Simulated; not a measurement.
## H-GaN-H chair monolayer: gap against applied field, fitted and tested on a withheld row

System: H-GaN-H chair monolayer, 2 H, 1 N and 1 Ga in the cell. Cell as run: a = 3.141, b = 3.141, c = 21.279 Å, angles 90.0, 90.0, 120.0°, 4 atoms. From the study “H-GaN-H chair monolayer in a perpendicular field”.

Method: plane-wave DFT, LDA, built-in PAW; response to a field along the normal, atoms held. The program's warnings: xc potential rough in thin density. Semilocal functionals give gaps that are too small, and excitons are not included. The field series itself is without spin-orbit coupling.

The smaller of the gaps on the path and on the k-mesh, counted as 0 under 0.03 eV; in a wide-gap layer a fall can come from a state in the tilted vacuum.

Results; the value marked ? is withheld:

```tsv
applied field (V/Å)	gap (eV)
-0.3	3.259
-0.1	?
0	2.980
0.1	2.860
0.5	2.118
```

What gap should the row at applied field = -0.1 V/Å hold? Fit a suitable law to the other rows.

**Law.** A field shifts band edges to first order where they sit on different layers and to second order through mixing, so the gap is fitted as a parabola in the field. In symbols, E_g = c0 + c1 F + c2 F², with gap in eV.

**Fit.** Least squares on 4 rows gives c0 = 2.98623, c1 = -1.21698 and c2 = -1.03661.

```tsv
applied field (V/Å)	computed	fit	computed − fit
-0.3	3.259	3.2580	0.0010
0	2.980	2.9862	-0.0062
0.1	2.860	2.8542	0.0058
0.5	2.118	2.1186	-0.0006
```

The linear term is -1.22 eV per V/Å and the quadratic one -1.04 eV per (V/Å)².

**Prediction.** At applied field = -0.1 V/Å the law predicts 3.0976 eV. The computed value is 3.085 eV, 0.0126 below the prediction (0.4 % of it). The row lies between fitted rows, so this is an interpolation.

Measured cost of this study's runs, whether or not they are used above (LDA, GaH2N, 4 atoms, k-mesh 18×18×1, cutoff 420 eV), all on 2 threads of Arm Neoverse V2, shared host:

| run | runs | wall time |
| --- | --- | --- |
| SCF, bands and DOS | 2 | 30 to 31 s each |
| SCF and bands | 3 | 7.3 to 8 s each |

[Logs are printed without paths, hosts, clocks, repeated set-up lines and the standing remarks that a program may print on its own settings, such as how far it seeks lower states.]

[Hosts, paths, dates, database ids (printed as entryN), source tags and the programs' standing remarks are cut or masked in the printed files.]

[Maps of the electrostatic potential energy from the program leave out the sawtooth potential of an applied field or a dipole correction, so their vacuum need not be flat; planar profiles and work functions include it.]
